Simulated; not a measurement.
# BeS (model cell, started as NiAs type): a soft mode frozen in

Which phase does BeS (model cell, started as NiAs type) fall into along its unstable mode, and how much energy does it gain?

Main program and level: unnamed code; DFT PBEsol, scalar-relativistic, plane waves, PAW; PAW set soft_1.

The structure was built from a prototype and need not be the compound's stable phase.

## (1) The structure

The structure is hexagonal, space group P6_3/mmc (No. 194). The conventional cell has a = 3.271 Å, b = 3.271 Å, c = 5.207 Å, α = 90.00°, β = 90.00°, γ = 120.00°. Nearest to Be lie 6 S at 2.29 Å. Nearest to S lie 6 Be at 2.29 Å. Farther neighbours and most contacts between anions are not listed.

Structure file:

```cif
data_structure
_symmetry_space_group_name_H-M 'P6_3/mmc'
_symmetry_Int_Tables_number 194
_cell_length_a 3.2710
_cell_length_b 3.2710
_cell_length_c 5.2066
_cell_angle_alpha 90.000
_cell_angle_beta 90.000
_cell_angle_gamma 120.000
_cell_volume 48.24
loop_
_atom_site_label
_atom_site_type_symbol
_atom_site_symmetry_multiplicity
_atom_site_Wyckoff_symbol
_atom_site_fract_x
_atom_site_fract_y
_atom_site_fract_z
_atom_site_occupancy
Be1 Be 2 a 0.00000 0.00000 0.00000 1
S1 S 2 c 0.33333 0.66667 0.25000 1
```

## (2) The dispersion

The cell comes from relaxations at this level that are not shown. Stability and thermal properties need the whole zone. Linear response on a 3×3×2 q mesh gives force constants as far as a supercell of that size would, and the tensors from the zone-centre run are typed in so that the long-range dipole term is interpolated apart.

The input, input.yaml:

```yaml
crystal:
  lattice:
    - [3.2709862285, 3.0058e-06, 0.0]
    - [-1.6354957174, 2.8327556664, 0.0]
    - [0.0, 0.0, 5.2065966239]
  atoms:
    - { symbol: Be, position: [0.0, 0.0, 0.0] }
    - { symbol: Be, position: [0.0, 0.0, 0.5] }
    - { symbol: S, position: [0.3333333333, 0.6666666667, 0.25] }
    - { symbol: S, position: [0.6666666667, 0.3333333333, 0.75] }
kpoints:
  mp_grid: { grid: [12, 12, 8] }
hamiltonian:
  xc: pbesol
  pseudopotentials: { kind: paw, paw: { folder: soft_1 }, xc_functional: pbe }
scf:
  occupations: { method: fixed }
output:
  eigenvalues: true
phonons:
  method: dfpt
  qmesh: [3, 3, 2]
  temperatures: { t_max: 1000, t_step: 50 }
  qpath:
    path:
      - [[0.0, 0.0, 0.0], [0.5, 0.0, 0.0], [0.33333333, 0.33333333, 0.0], [0.0, 0.0, 0.0], [0.0, 0.0, 0.5], [0.5, 0.0, 0.5], [0.33333333, 0.33333333, 0.5], [0.0, 0.0, 0.5]]
      - [[0.5, 0.0, 0.5], [0.5, 0.0, 0.0]]
      - [[0.33333333, 0.33333333, 0.5], [0.33333333, 0.33333333, 0.0]]
    npoints: 10
  non_analytic_term:
    high_frequency_dielectric_tensor: [[8.9946, 0.0, 0.0], [0.0, 8.9946, 0.0], [0.0, 0.0, 9.9286]]
    born_effective_charges:
      - { species: Be, tensor: [[2.6297, 0.0, 0.0], [0.0, 2.6297, 0.0], [0.0, 0.0, 2.834]] }
      - { species: Be, tensor: [[2.6297, 0.0, 0.0], [0.0, 2.6297, 0.0], [0.0, 0.0, 2.834]] }
      - { species: S, tensor: [[-2.6297, 0.0, 0.0], [0.0, -2.6297, 0.0], [0.0, 0.0, -2.834]] }
      - { species: S, tensor: [[-2.6297, 0.0, 0.0], [0.0, -2.6297, 0.0], [0.0, 0.0, -2.834]] }
    source: "zone-centre run at this cell"
```

Run with:

```console
dft run input.yaml --threads 4 --pin off --max-ram 10240MiB --backend cpu --events-out ev --progress --plain --runs-dir out
```

Numbers of over 12 decimals in the logs are rounded to 6 here.

Log:

```text
Warning: phonons: the dynamical matrix that this run interpolates holds no multipole term above the dipole-dipole one, and a site of this crystal is no centre of inversion, so its interpolated transverse optical and acoustic branches and sound speeds can stay off near Gamma, and the density of states and the thermodynamics with them. What a run solves at a wave vector of phonons.qpoints, Gamma apart, where the deck admits one, is free of this, and under fd what a larger phonons.supercell samples
Engine: dft, aarch64-unknown-linux-gnu
Pseudopotentials: kind: paw
Pseudopotential: Be, paw, valence charge 2, recommended cutoff 420 eV (normal), soft_1/Be.paw
Pseudopotential: S, paw, valence charge 6, recommended cutoff 420 eV (normal), soft_1/S.paw
Functional definition: PBEsol
  exchange = pbesol_x
  correlation = pbesol_c
Crystal: 4 atoms, lattice volume = 48.244 Å³
Basis set: ecut = 420 eV, 965 PW (Γ), exchange–correlation on 48×48×72 points (8 copies of the dense FFT grid, shifted against one another)
Bands: 12, of which v1, the nominal top of the filled ones, is band 8 counted from 1 (7 counted from 0)
Symmetry: 24 space group operations
k-points: 95 of 1152
Non-local potential: Be, projectors of the file, l = 0: 2, l = 1: 2, l = 2: 1
Non-local potential: S, projectors of the file, l = 0: 2, l = 1: 2, l = 2: 1
PAW form: soft (Blöchl's): semilocal exchange-correlation on the pseudo side does not see the compensation charge
PAW frozen core: Be, regenerated for the run's functional, and the local potential with it (the file was generated under x = pbe(κ = 0.804, μ = 0.219515), c = pbe(β = 0.066725))
PAW frozen core: S, regenerated for the run's functional, and the local potential with it (the file was generated under x = pbe(κ = 0.804, μ = 0.219515), c = pbe(β = 0.066725))
PAW one-centre angular grid: Be, 110 points (default); XC on 64 Gauss nodes
PAW one-centre angular grid: S, 110 points (default); XC on 64 Gauss nodes
Initial density: superposition of atomic densities (chi_scale 0.1, normalization cell, long waves kept (reshape's long-wave potential 0.00 eV rms))
Initial wavefunctions: pseudopotential atomic-orbital guess
Functional: x = pbesol(κ = 0.804, μ = 0.123457), c = pbesol(β = 0.046)
SCF iter   1: F=—  HF=-1953.173412 eV  |F-HF|=—  |Δ(HF+E_count)|=         —  Δρ=2.89e-2  dr2=3.33e-1  ethr=3.10e-3  ⟨swp⟩=4.9  Hψ=6748  notcnv=0  defer=126
preconditioner: auto → none  [insulator: Δε(μ)=1.573 eV  Ē_g=10.809 eV  n_scr=8 (ndim 8)  ℏωp=21.4 eV  f_vac=0.000  ε∞_Penn≈4.9]
SCF iter   2: F=—  HF=-1953.092770 eV  |F-HF|=—  |Δ(HF+E_count)|=   8.06e-2  Δρ=1.28e-2  dr2=5.04e-2  ethr=2.08e-3  ⟨swp⟩=1.4  Hψ=2038  notcnv=0  defer=122
SCF iter   3: F=—  HF=-1953.083134 eV  |F-HF|=—  |Δ(HF+E_count)|=   9.64e-3  Δρ=2.97e-3  dr2=4.74e-3  ethr=3.15e-4  ⟨swp⟩=2.7  Hψ=1897  notcnv=0  defer=185
SCF iter   4: F=—  HF=-1953.082042 eV  |F-HF|=—  |Δ(HF+E_count)|=   1.09e-3  Δρ=5.13e-4  dr2=8.29e-5  ethr=2.96e-5  ⟨swp⟩=2.2  Hψ=1934  notcnv=0  defer=186
SCF iter   5: F=—  HF=-1953.082045 eV  |F-HF|=—  |Δ(HF+E_count)|=   2.78e-6  Δρ=5.69e-5  dr2=2.10e-6  ethr=5.18e-7  ⟨swp⟩=2.2  Hψ=1853  notcnv=0  defer=169
SCF iter   6: F=—  HF=-1953.082045 eV  |F-HF|=—  |Δ(HF+E_count)|=   5.04e-8  Δρ=7.14e-6  dr2=1.32e-8  ethr=1.32e-8  ⟨swp⟩=2.3  Hψ=1950  notcnv=0  defer=11
SCF iter   7: F=—  HF=-1953.082045 eV  |F-HF|=—  |Δ(HF+E_count)|=  3.16e-10  Δρ=8.28e-7  dr2=2.65e-10  ethr=8.23e-11  ⟨swp⟩=2.5  Hψ=1939  notcnv=0  defer=11
SCF iter   8: F=-1953.082045 eV  HF=-1953.082045 eV  |F-HF|=1.14e-12  |Δ(HF+E_count)|=  4.09e-12  Δρ=5.27e-8  dr2=1.27e-12  ethr=1.00e-12  ⟨swp⟩=9.5  Hψ=8253  notcnv=0
SCF 1 converged in 8 iterations: F = -1953.082045 eV  dr2 = 1.27e-12
  greatest PAW one-centre occupation: 0.849 electrons in one spin orbital (limit 2), on the S atom at site 3 (counted from 0), in its partial waves of l = 0
NSCF: frozen V_eff on 95 k-points
NSCF: frozen V_eff on 580 k-points
DFPT response loops at q = (0, 0, 0) (fractional): preconditioner auto → Resta (q_TF=auto, 2.270 Å⁻¹)  ε∞=6.6 (no band partly filled); β = 1.00, the filter's whole step (`scf.mixing.beta` (0.50) is not read by the response loops at its default; to damp them type it under 1.00, their step now; it binds the ground state too); Broyden in place of MSR1
NSCF: frozen V_eff on 1160 k-points
DFPT response loops at q = (0, 0, -0.5) (fractional): mixed as the last ones told, above
NSCF: frozen V_eff on 2304 k-points
DFPT response loops at q = (0, 0.333333, 0) (fractional): mixed as the last ones told, above
NSCF: frozen V_eff on 2304 k-points
DFPT response loops at q = (0, 0.333333, -0.5) (fractional): mixed as the last ones told, above
NSCF: frozen V_eff on 2304 k-points
DFPT response loops at q = (0.333333, 0.333333, 0) (fractional): mixed as the last ones told, above
NSCF: frozen V_eff on 2304 k-points
DFPT response loops at q = (0.333333, 0.333333, -0.5) (fractional): mixed as the last ones told, above
SCF converged after 8 iterations
Free energy (F): -1953.082045 eV
Harris-Foulkes:  -1953.082045 eV  (|F-HF|=1.14e-12)
Internal energy: -1953.082045 eV  (E = F + TS)
E sigma→0 (E₀):  -1953.082045 eV
Fermi energy:    8.404637 eV
--- Per-component energies (eV) ---
  E_band       = 37.199481
  E_kinetic    = 254.525142
  E_local      = -159.557569  (includes V_loc(G=0)·N_el)
  E_nonlocal   = 75.797161
  E_hartree    = 48.581868
  E_xc         = -218.130938
  E_vxc        = -208.937160  (∫ρ·V_xc dr)
  E_paw        = -1297.249392  (= ΣΔE_a)
  E_vpaw       = -21.791832  (= ΣTr[D̂ρ^β])
  E_aug_tail   = -0.000001  (compensation charges beyond the density's cutoff)
  E_ewald      = -657.191278
  E_core_change = 0.142961  (= ΣΔE_core)
  E_smearing   = -0.000000  (= −TS)
  E_closure    = -0.000000  (closes the sum)
  Σ components = -1953.082045   (vs F -1953.082045, Δ=0.00e0)
--- Band table (eV; the first three rows and the last of 95) ---
  k-point 0: bands = [... 4 lower, 7.5672, 7.6013, 7.6013, 8.4046, 11.8016, 13.4061, 14.0924, 14.0924]
  k-point 1: bands = [... 4 lower, 7.5813, 7.6128, 7.6128, 7.9765, 11.8648, 13.4707, 13.9663, 13.9663]
  k-point 2: bands = [... 4 lower, 7.6166, 7.6166, 7.6405, 7.6405, 12.0513, 13.4240, 13.7060, 13.7060]
  k-point 94: bands = [... 4 lower, 2.1448, 2.1448, 7.6226, 7.6226, 12.1781, 12.1781, 12.9095, 12.9095]
--- Phonons (Γ-DFPT): 4 representative perturbations + reference (Σ response iterations 12) ---
  ASR residual: 3.944e-5 → 0.000e0 eV/Å²; symmetrization residual: 5.226e-7 eV/Å²
  ASR residual per site (eV/Å²): 3.94e-5 3.94e-5 2.67e-5 2.67e-5
  Γ frequencies (cm⁻¹): -176.60 -18.63 -18.63 0.00 0.00 0.00 256.46 256.46 280.96 280.96 349.39 595.36
--- Phonons (arbitrary-q DFPT): 6 irreducible q on the 3×3×2 mesh ---
  q = [0.0000, 0.0000, 0.0000] (star 1, of the zone-centre solve; hermiticity 1.38e-7, symmetrization 3.20e-8): -176.60 -18.63 -18.63 -0.00 -0.00 0.00 256.46 256.46 280.96 280.96 349.39 595.36
  q = [0.0000, 0.0000, -0.5000] (star 1, 4 solved perturbations in 1176 linear systems a pass and spin channel, the states on 580 of 1152 k-point pairs; hermiticity 7.10e-8, symmetrization 3.87e-8): 51.32 51.32 51.32 51.32 257.41 257.41 285.05 285.05 285.05 285.05 526.44 526.44
  q = [0.0000, 0.3333, 0.0000] (star 6, 6 solved perturbations in 4758 linear systems a pass and spin channel, the states on 1152 of 1152 k-point pairs; hermiticity 5.19e-8, symmetrization 1.88e-8): -142.14 118.03 131.41 198.97 205.99 224.35 258.44 299.20 300.12 304.72 381.63 569.24
  q = [0.0000, 0.3333, -0.5000] (star 6, 6 solved perturbations in 4758 linear systems a pass and spin channel, the states on 1152 of 1152 k-point pairs; hermiticity 6.20e-8, symmetrization 2.71e-8): 164.08 164.08 179.19 179.19 221.90 221.90 265.40 265.40 327.28 327.28 401.26 401.26
  q = [0.3333, 0.3333, 0.0000] (star 2, 4 solved perturbations in 2239 linear systems a pass and spin channel, the states on 1152 of 1152 k-point pairs; hermiticity 9.48e-8, symmetrization 2.90e-8): -111.59 202.76 207.63 207.63 260.30 260.30 299.82 299.82 318.84 342.79 344.41 344.41
  q = [0.3333, 0.3333, -0.5000] (star 2, 4 solved perturbations in 2239 linear systems a pass and spin channel, the states on 1152 of 1152 k-point pairs; hermiticity 1.04e-7, symmetrization 2.39e-8): 142.21 142.21 172.41 172.41 196.06 196.06 310.57 310.57 345.63 345.63 422.52 422.52
  sum rule: each row above includes the acoustic sum rule's correction from the zone centre's row sums; it moved no ω² by more than (1.09 cm⁻¹)²
  mesh force constants: q→R imaginary residual 0.00e0; ASR residual 3.944e-5 → 0.000e0 eV/Å²; symmetrization residual 3.553e-15 eV/Å²
  interpolated dispersion: 94 rows × 12 modes
  density of states and harmonic sums: on the 24×24×12 q-mesh, interpolated from the force constants of a 3×3×2 supercell (with the dipole–dipole term of supplied tensors)
  largest difference from the sums on the solved wave vectors: F 8.44e-2 eV, S 1.18e-4 and C_V 3.80e-5 eV/K
  zero-point energy: 0.187649 eV/cell   skipped modes (ω ≤ 0): 175, of them read as no rigid motion or as one in doubt: 172 (3.874e-1 modes/cell left out, lowest -176.60 cm⁻¹)   left out of the sums: 3.23e-2 of the cell's modes: C_V's classical limit lies that fraction below 3 k_B per atom; for a crystal, a wire or a layer, F and S can be off by more, and a phonons.interpolated_qmesh denser along its periods is the remedy for the sampling
```

The job ended after 2.4 min (4 threads of Arm Neoverse V2, shared host; peak memory 1.7 GiB; 9.4 min of CPU time).

This step gave:

```yaml
gap_on_the_k_mesh: 1.392 eV
volume_per_atom: 12.06 Å³
sum_rule_residual_before_enforcement: 3.94e-5 eV/Å²
lowest_frequency_on_the_path: -176.6 cm⁻¹
point_group: 6/mmm
highest_frequency_on_the_path_or_at_a_solved_wavevector: 595.4 cm⁻¹
highest_optical_mode_at_the_zone_centre_no_lo_to_term: 595.4 cm⁻¹
lowest_optical_zone_centre_mode: -176.6 cm⁻¹
lowest_mode_on_the_q_mesh_acoustic_modes_at_gamma_apart: -176.6 cm⁻¹
```

Frequencies (cm⁻¹) solved at each irreducible wavevector; negative means imaginary. Frequencies by wavevector, by row:

```tsv
q in reciprocal lattice units	star	mode 1	mode 2	mode 3	mode 4	mode 10	mode 11	mode 12
0 0 0	1	-176.6	-18.6	-18.6	0	281	349.4	595.4
0 0 -0.5	1	51.3	51.3	51.3	51.3	285.1	526.4	526.4
0 0.3333 0	6	-142.1	118	131.4	199	304.7	381.6	569.2
0 0.3333 -0.5	6	164.1	164.1	179.2	179.2	327.3	401.3	401.3
0.3333 0.3333 0	2	-111.6	202.8	207.6	207.6	342.8	344.4	344.4
0.3333 0.3333 -0.5	2	142.2	142.2	172.4	172.4	345.6	422.5	422.5
```

Interpolated from a 3×3×2 q mesh, with the LO-TO term (at Γ the limit along the path; where Γ stands inside the path, tables give the limit on arrival). The phonon branches at the labelled points (cm⁻¹):

```tsv
point	branch 1	branch 2	branch 3	branch 4	branch 9	branch 10	branch 11	branch 12
Γ	-177	-19	-19	0	281	349	549	595
halfway	-149	92	110	170	299	322	451	569
M	-140	52	181	191	298	310	360	567
halfway	-125	174	188	191	300	316	357	499
K	-112	203	208	208	319	343	344	344
halfway	-140	105	124	180	312	313	467	528
Γ	-177	-19	-19	0	281	349	549	595
halfway	25	25	42	42	285	326	474	576
A	51	51	51	51	285	285	526	526
halfway	127	127	186	186	320	320	425	425
L	161	161	177	177	359	359	388	388
halfway	154	154	164	164	354	354	406	406
H	142	142	172	172	346	346	422	422
halfway	138	138	181	181	323	323	412	412
A	51	51	51	51	285	285	526	526
jump to L	161	161	177	177	359	359	388	388
halfway	54	126	172	207	296	325	368	516
M	-140	52	181	191	298	310	360	567
jump to H	142	142	172	172	346	346	422	422
halfway	58	182	182	195	336	336	387	387
K	-112	203	208	208	319	343	344	344
```

Symmetry leaves 6 wavevectors to solve. The lowest mode among them, the acoustic zeros apart, lies at Γ and is imaginary, 176.6i cm⁻¹, so the energy falls along it.

## (3) The mode frozen in, largest atomic shift 0 Å

The mode followed lies at q = (0, 0.333, 0) with frequency 142.1i cm⁻¹, one of the unstable modes though not the softest. At small amplitude the distorted cell has space group no. 12 by a symmetry search on the positions. The undistorted cell that holds it gives the zero of energy on the same k mesh.

System of this step: BeS (model cell, started as NiAs type). The structure is hexagonal, space group P6_3/mmc (No. 194). Conventional cell: a = 3.271 Å, b = 3.271 Å, c = 5.207 Å, α = 90.00°, β = 90.00°, γ = 120.00°. Nearest to Be lie 6 S at 2.29 Å. S has 6 Be at 2.29 Å nearest. Farther neighbours and most contacts between anions are not listed.

The input, input.yaml:

```yaml
crystal:
  lattice:
    - [-3.2709862285, -3.0058e-06, 0.0]
    - [0.0, 0.0, -5.2065966239]
    - [-1.6354853049, -8.4982730108, 0.0]
  atoms:
    - { symbol: Be, position: [0.6666666667, 0.0, 0.6666666667] }
    - { symbol: Be, position: [0.3333333333, 0.0, 0.3333333333] }
    - { symbol: Be, position: [0.0, 0.0, 1.0] }
    - { symbol: Be, position: [0.6666666667, 0.5, 0.6666666667] }
    - { symbol: Be, position: [0.3333333333, 0.5, 0.3333333333] }
    - { symbol: Be, position: [0.0, 0.5, 1.0] }
    - { symbol: S, position: [0.7777777778, 0.75, 0.4444444444] }
    - { symbol: S, position: [0.4444444444, 0.75, 0.1111111111] }
    - { symbol: S, position: [0.1111111111, 0.75, 0.7777777778] }
    - { symbol: S, position: [0.2222222222, 0.25, 0.5555555556] }
    - { symbol: S, position: [0.8888888889, 0.25, 0.2222222222] }
    - { symbol: S, position: [0.5555555556, 0.25, 0.8888888889] }
kpoints:
  mp_grid: { grid: [8, 6, 8] }
hamiltonian:
  xc: pbesol
  pseudopotentials: { kind: paw, paw: { folder: soft_1 }, xc_functional: pbe }
scf:
  occupations: { method: gaussian, width: 0.02 }
output:
  forces: true
  stress: true
  eigenvalues: true
```

Log:

```text
[...]
Crystal: 12 atoms, lattice volume = 144.732 Å³
Basis set: ecut = 420 eV, 2861 PW (Γ), exchange–correlation on 48×72×120 points (8 copies of the dense FFT grid, shifted against one another)
Bands: 36, of which v1, the nominal top of the filled ones, is band 24 counted from 1 (23 counted from 0)
Symmetry: 24 space group operations
[...]
k-points: 84 of 384
[...]
k-point 0: bands = [... 20 lower, 7.6015, 7.9274, 7.9274, 8.4048, 11.7332, 11.7332, 11.8016, 12.2519, ... 5 higher]
  k-point 1: bands = [... 20 lower, 7.8424, 7.8499, 8.0130, 8.3962, 11.5518, 11.9560, 11.9772, 12.2589, ... 5 higher]
  k-point 2: bands = [... 20 lower, 7.7891, 8.0308, 8.0946, 8.3664, 11.4186, 12.2086, 12.2763, 12.3004, ... 5 higher]
  k-point 83: bands = [... 20 lower, 6.6907, 6.6907, 7.1520, 7.1520, 11.6187, 11.6187, 11.6187, 11.6187, ... 5 higher]
[key lines of the parts left out:]
SCF converged after 7 iterations
Free energy (F): -5859.244663 eV
Fermi energy:    9.127706 eV
P = ⅓ Tr σ = 0.0012 GPa (0.012 kbar)
```

Elapsed: 5.9 s, on 4 threads; peak memory 0.63 GiB; 23 s of CPU time.

Numbers from this step:

```yaml
pressure: 0.001163 GPa
gap_on_the_k_mesh: 1.446 eV
energy_from_the_undistorted_cell: 0 meV/atom
```

At this level the gap is 1.45 eV on the k-mesh of the self-consistent run, which can miss the band edges.

## (4) The mode frozen in, largest atomic shift 0.22 Å

The atoms are moved along the unstable eigenvector, the largest shift by 0.22 Å, with the cell fixed.

The input, input.yaml:

```yaml
crystal:
  lattice:
    - [-3.2709862285, -3.0058e-06, 0.0]
    - [0.0, 0.0, -5.2065966239]
    - [-1.6354853049, -8.4982730108, 0.0]
  atoms:
    - { symbol: Be, position: [0.666666667, 3.3e-09, 0.6666666661] }
    - { symbol: Be, position: [0.3368911277, 0.0406265832, 0.3262177446] }
    - { symbol: Be, position: [-0.0035577947, -0.0406265865, 1.0071155893] }
    - { symbol: Be, position: [0.6666666664, 0.5000000033, 0.6666666672] }
    - { symbol: Be, position: [0.329775539, 0.5406265832, 0.3404489221] }
    - { symbol: Be, position: [0.0035577947, 0.4593734135, 0.9928844107] }
    - { symbol: S, position: [0.7777777778, 0.7477078001, 0.4444444444] }
    - { symbol: S, position: [0.4444444444, 0.7496827561, 0.1111111111] }
    - { symbol: S, position: [0.1111111111, 0.7526093607, 0.7777777778] }
    - { symbol: S, position: [0.2222222222, 0.2473906392, 0.5555555556] }
    - { symbol: S, position: [0.8888888889, 0.2503170665, 0.2222222222] }
    - { symbol: S, position: [0.5555555556, 0.2522921997, 0.8888888889] }
kpoints:
  mp_grid: { grid: [8, 6, 8] }
hamiltonian:
  xc: pbesol
  pseudopotentials: { kind: paw, paw: { folder: soft_1 }, xc_functional: pbe }
scf:
  occupations: { method: gaussian, width: 0.02 }
output:
  forces: true
  stress: true
  eigenvalues: true
```

Log:

```text
[...]
Crystal: 12 atoms, lattice volume = 144.732 Å³
Basis set: ecut = 420 eV, 2861 PW (Γ), exchange–correlation on 48×72×120 points (8 copies of the dense FFT grid, shifted against one another)
Bands: 36, of which v1, the nominal top of the filled ones, is band 24 counted from 1 (23 counted from 0)
Symmetry: 4 space group operations
[...]
k-points: 114 of 384
[...]
k-point 0: bands = [... 20 lower, 7.5895, 7.6624, 7.8483, 8.4721, 11.5484, 11.6685, 11.6806, 12.0388, ... 5 higher]
  k-point 1: bands = [... 20 lower, 7.6726, 7.6932, 7.8947, 8.4625, 11.4937, 11.6377, 11.8810, 12.0628, ... 5 higher]
  k-point 2: bands = [... 20 lower, 7.7543, 7.8327, 7.9873, 8.4295, 11.3574, 11.7758, 12.0383, 12.2185, ... 5 higher]
  k-point 113: bands = [... 20 lower, 6.7649, 6.8149, 7.1012, 7.1100, 11.5014, 11.5756, 11.5905, 11.6717, ... 5 higher]
[key lines of the parts left out:]
SCF converged after 7 iterations
Free energy (F): -5859.287484 eV
Fermi energy:    9.106171 eV
P = ⅓ Tr σ = 1.2381 GPa (12.381 kbar)
```

Elapsed: 7.4 s, on 4 threads; peak memory 0.71 GiB.

Numbers from this step:

```
pressure                         : 1.238 GPa
gap on the k-mesh                : 1.268 eV
energy from the undistorted cell : -3.568 meV/atom
```

The energy, extrapolated to zero smearing, is -3.57 meV/atom against the undistorted cell.

The run ends at a pressure of 1.24 GPa, with forces up to 0.20 eV/Å.

(Continued in part 2 of 2.)

[Logs are printed without paths, hosts, clocks, repeated set-up lines and the standing remarks that a program may print on its own settings, such as how far it seeks lower states.]

[Hosts, paths, dates, database ids (printed as entryN), source tags and the programs' standing remarks are cut or masked in the printed files.]
